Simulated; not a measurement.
# Sr on Al(111): change of the work function, part 2 of 2

Aim: the work function of Al(111) at several coverages of Sr (hcp site), and the dipole that each adsorbate carries.

Plane-wave DFT, PBE, built-in PAW.

So far, work function, upper face (eV): step 2 (the clean slab) 4.02; step 4 (adsorbate added, k-mesh 4×4×1, coverage 0.111 ML) 2.32; step 5 (the covered slab, k-mesh 6×6×1, coverage 0.25 ML) 2.36; step 7 (the slab at 0.25 ML, atoms frozen) 2.36; step 8 (the substrate of the 0.25 ML cell alone) 4.07.

## Step 9: The adsorbate layer of the 0.25 ML cell alone

System of this step: Sr/Al(111), adsorbate layer alone, atoms held. The cell holds 1 atom: 1 Sr. Cell: a = 5.728 Å, b = 5.728 Å, c = 27.834 Å, α = 90.0°, β = 90.0°, γ = 60.0°. Vacuum lies along c.

The third part; a free layer of atoms may carry a moment, so spin is on.

input.yaml

```yaml
crystal:
  lattice:
    - [5.7275649276, 0.0, 0.0]
    - [2.8637824638, 4.9602167292, 0.0]
    - [0.0, 0.0, 27.8342072551]
  atoms:
    - { symbol: Sr, position: [0.3333333333, 0.3333333333, 0.6682406612], spin: 1.0 }
magnetization:
  spin_polarized: true
kpoints:
  mp_grid: { grid: [6, 6, 1] }
hamiltonian:
  xc: pbe
scf:
  occupations: { method: fermi_dirac, width: 0.1 }
  convergence: { dr2_threshold: 1.0e-08 }
efield:
  axis: 3
  dipole_correction: true
  ramp_position: 0.97
  ramp_width: 0.06
output:
  write_potential: true
  write_density: true
  volumetric_format: npy
```

On the command line:

```bash
> dft run input.yaml --threads 4 --pin off --max-ram 6144MiB --backend cpu --events-out ev --progress --plain --runs-dir out
```

The job ended after 5.4 s (4 threads of Arm Neoverse V2, shared host; peak memory 0.85 GiB).

This step gave:

| Quantity | Value |
| --- | --- |
| energy at zero smearing | -3542.9368 eV |
| dipole along the normal | 1.48e-5 e·Å |

At this spacing and smearing the free layer keeps no moment.

## Step 10: Density difference at 0.25 ML

This step: plane-wave DFT, PBE, built-in PAW; density difference on adsorption.

The densities of the parts are taken from that of the whole and averaged over planes; the first moment of what is left gives the step in the potential.

Numbers from this step:

* largest charge moved: 0.006034 e/Å²
* potential step from the moved charge: -1.650 eV

The electron density difference oscillates, so the rows of the table below give means over windows of 1 Å about each position, cut where the curve ends. Its maxima inside the range that stand out by 2 % of the span (Å: e/Å³): 8.4: 2.9e-4, 12.0: 3.1e-4, 13.8: 3.3e-4, 17.3: 0.00901, 19.1: -3.2e-4. Its minima: 11.2: -2.4e-4, 12.9: -3.9e-4, 16.1: -0.00371, 18.7: -0.00254, 20.0: -0.00382.

Planar mean, whole system less its parts. Electron density difference against z; means over each step:

```tsv
z (Å)	electron density difference (e/Å³)
3	-2.4e-7
4	-1.7e-6
5	-1.1e-5
6	-5.0e-5
7	-1.2e-4
8	1.3e-4
9	9.3e-5
10	1.0e-5
11	-1.4e-4
12	1.8e-4
13	-2.0e-4
14	9.6e-5
15	-8.1e-4
16	-0.00250
17	0.00665
18	0.00227
19	-0.00145
20	-0.00321
21	-0.00103
22	2.7e-5
23	6.2e-5
24	2.2e-5
25	5.3e-6
26	1.1e-6
27	2.2e-7
```

Planar mean, whole system less its parts. Electrons moved below z against z:

```tsv
z (Å)	electrons moved below z (e/Å²)
3	-8.8e-8
4	-8.4e-7
5	-5.9e-6
6	-3.3e-5
7	-1.3e-4
8	-1.7e-4
9	4.7e-5
10	2.9e-5
11	-2.5e-5
12	2.7e-5
13	-8.2e-5
14	3.1e-5
15	-3.3e-4
16	-0.00249
17	-3.9e-4
18	0.00599
19	0.00451
20	0.00224
21	5.1e-5
22	-1.3e-4
23	-4.9e-5
24	-1.3e-5
25	-2.7e-6
26	-5.0e-7
```

## Step 11: Varying the input

This step: plane-wave DFT, PBE, built-in PAW.

System of this step: Sr/Al(111). The cell holds 17 atoms: 16 Al and 1 Sr. Cell: a = 5.728 Å, b = 5.728 Å, c = 27.834 Å, α = 90.0°, β = 90.0°, γ = 60.0°. Vacuum lies along c. The cell carries charge −1.

A run with a changed input: it repeats the earlier run at 0.25 ML with total_charge to -1, basis.ecutrho_ratio to 6 and kpoints.mp_grid.grid from [6, 6, 1] to [4, 4, 1]; its output block differs too.

input.yaml

```yaml
crystal:
  lattice:
    - [5.7275649276, 0.0, 0.0]
    - [2.8637824638, 4.9602167292, 0.0]
    - [0.0, 0.0, 27.8342072551]
  atoms:
    - { symbol: Al, position: [0.0, 0.0, 0.323343141] }
    - { symbol: Al, position: [0.1666666667, 0.1666666667, 0.4073501532] }
    - { symbol: Al, position: [0.3333333333, 0.3333333333, 0.4894682145] }
    - { symbol: Al, position: [0.0, 0.0, 0.5733057935] }
    - { symbol: Al, position: [0.0, 0.5, 0.323343141] }
    - { symbol: Al, position: [0.1666666667, 0.6666666667, 0.4073501532] }
    - { symbol: Al, position: [0.3333333333, 0.8333333333, 0.4894682145] }
    - { symbol: Al, position: [0.0, 0.5, 0.5733057935] }
    - { symbol: Al, position: [0.5, 0.0, 0.323343141] }
    - { symbol: Al, position: [0.6666666667, 0.1666666667, 0.4073501532] }
    - { symbol: Al, position: [0.8333333333, 0.3333333333, 0.4894682145] }
    - { symbol: Al, position: [0.5, 0.0, 0.5733057935] }
    - { symbol: Al, position: [0.5, 0.5, 0.323343141] }
    - { symbol: Al, position: [0.6666666667, 0.6666666667, 0.4073501532] }
    - { symbol: Al, position: [0.8333333333, 0.8333333333, 0.4894682145] }
    - { symbol: Al, position: [0.5, 0.5, 0.5733057935] }
    - { symbol: Sr, position: [0.3333333333, 0.3333333333, 0.676656859] }
kpoints:
  mp_grid: { grid: [4, 4, 1] }
hamiltonian:
  xc: pbe
scf:
  occupations: { method: fermi_dirac, width: 0.1 }
  convergence: { dr2_threshold: 1.0e-08 }
efield:
  axis: 3
  dipole_correction: true
  ramp_position: 0.97
  ramp_width: 0.06
relax:
  f_tol: 0.02
  max_steps: 60
  constraints: [{ sites: [0, 1, 4, 5, 8, 9, 12, 13] }]
output:
  bader: true
  dos: { projected: true, e_range: [-8, 4] }
  write_potential: true
  write_density: true
  volumetric_format: npy
total_charge: -1
basis:
  ecutrho_ratio: 6
```

The job ended after 0.02 s (4 threads; peak memory 0.032 GiB).

The program refused the input before any cycle.

The program's message: “Error: efield: with total_charge ≠ 0 without external_charges — the saw-weighted dipole of a charged cell depends on the ramp position (the isolated-slab reference a dipole correction restores does no …”

## Step 12: The same run with other settings: efield.amplitude = -0.1

System of this step: Al(111). The cell holds 4 atoms: 4 Al. Its edges and angles: a = 2.864 Å, b = 2.864 Å, c = 25.015 Å, α = 90.0°, β = 90.0°, γ = 60.0°. Vacuum lies along c.

Another changed input: it repeats the earlier run at 0 ML with efield.amplitude to -0.1.

input.yaml

```yaml
crystal:
  lattice:
    - [2.8637824638, 0.0, 0.0]
    - [1.4318912319, 2.4801083646, 0.0]
    - [0.0, 0.0, 25.0148057707]
  atoms:
    - { symbol: Al, position: [0.0, 0.0, 0.3597869231] }
    - { symbol: Al, position: [0.3333333333, 0.3333333333, 0.4532623077] }
    - { symbol: Al, position: [0.6666666667, 0.6666666667, 0.5467376923] }
    - { symbol: Al, position: [0.0, 0.0, 0.6402130769] }
kpoints:
  mp_grid: { grid: [12, 12, 1] }
hamiltonian:
  xc: pbe
scf:
  occupations: { method: fermi_dirac, width: 0.1 }
  convergence: { dr2_threshold: 1.0e-08 }
efield:
  axis: 3
  dipole_correction: true
  ramp_position: 0.97
  ramp_width: 0.06
  amplitude: -0.1
relax:
  f_tol: 0.02
  max_steps: 60
  constraints: [{ sites: [0, 1] }]
output:
  write_potential: true
  write_density: true
  volumetric_format: npy
```

Elapsed: 2.3 s, on 4 threads; peak memory 0.36 GiB; 8.5 s of CPU time.

Step by step:

```tsv
step	energy less that of the first step (eV)	largest force component (eV/Å)
1	0.0000	0.1312
2	-0.0031	0.0567
3	-0.0034	0.0024
```

Forces are held to the 6 operations that the run works with; a distortion that breaks them can't arise in this run.

The atoms that moved most (Å):

```tsv
atom	dx	dy	dz	length
Al4	0.000	0.000	-0.058	0.058
Al3	0.000	0.000	-0.053	0.053
```

Final coordinates:

```xyz
4
Lattice="2.8638 0.0000 0.0000 1.4319 2.4801 0.0000 0.0000 0.0000 25.0148" Properties=species:S:1:pos:R:3
Al    0.0000    0.0000    9.0000
Al    1.4319    0.8267   11.3383
Al    2.8638    1.6534   13.6240
Al    0.0000    0.0000   15.9573
```

This step gave:

| Property | Result |
| --- | --- |
| energy at zero smearing | -2149.2529 eV |
| dipole along the normal | -0.04110 e·Å |

```tsv
quantity	this run	earlier run	difference
dipole along the normal (e·Å)	-0.04110	-7.22e-5	-0.041
```

The applied field differs between the two, so the dipoles differ in any case.

## Step 13: Outcome

```yaml
work_function_of_the_clean_face: 4.02 eV
work_function_at_0p062_ml: 2.76 eV
work_function_at_0p11_ml: 2.32 eV
work_function_at_0p25_ml: 2.36 eV
dipole_per_adsorbate_at_0p062_ml_positive_end_outwards: 3.88 D
step_of_the_potential_from_the_moved_charge_at_0p25_ml_upper_less_lower_side_atoms_held: -1.65 eV
```

In words: Sr lowers the work function of Al(111) at the lowest coverage, by 1.26 eV: the adsorbate layer has its positive end outwards. The dipole per adsorbate falls from 3.88 to 1.23 D as the layer fills. Neighbouring dipoles depolarise each other, and heights and bonding change with coverage too. The slab has 4 layers, at the tabulated experimental lattice constant, one starting site was run, and quantum-size effects of a slab this thin can reach one or two tenths of an eV.

[Logs are printed without paths, hosts, clocks, repeated set-up lines and the standing remarks that a program may print on its own settings, such as how far it seeks lower states.]

[Hosts, paths, dates, database ids (printed as entryN), source tags and the programs' standing remarks are cut or masked in the printed files.]

[Maps of the electrostatic potential energy from the program leave out the sawtooth potential of an applied field or a dipole correction, so their vacuum need not be flat; planar profiles and work functions include it.]
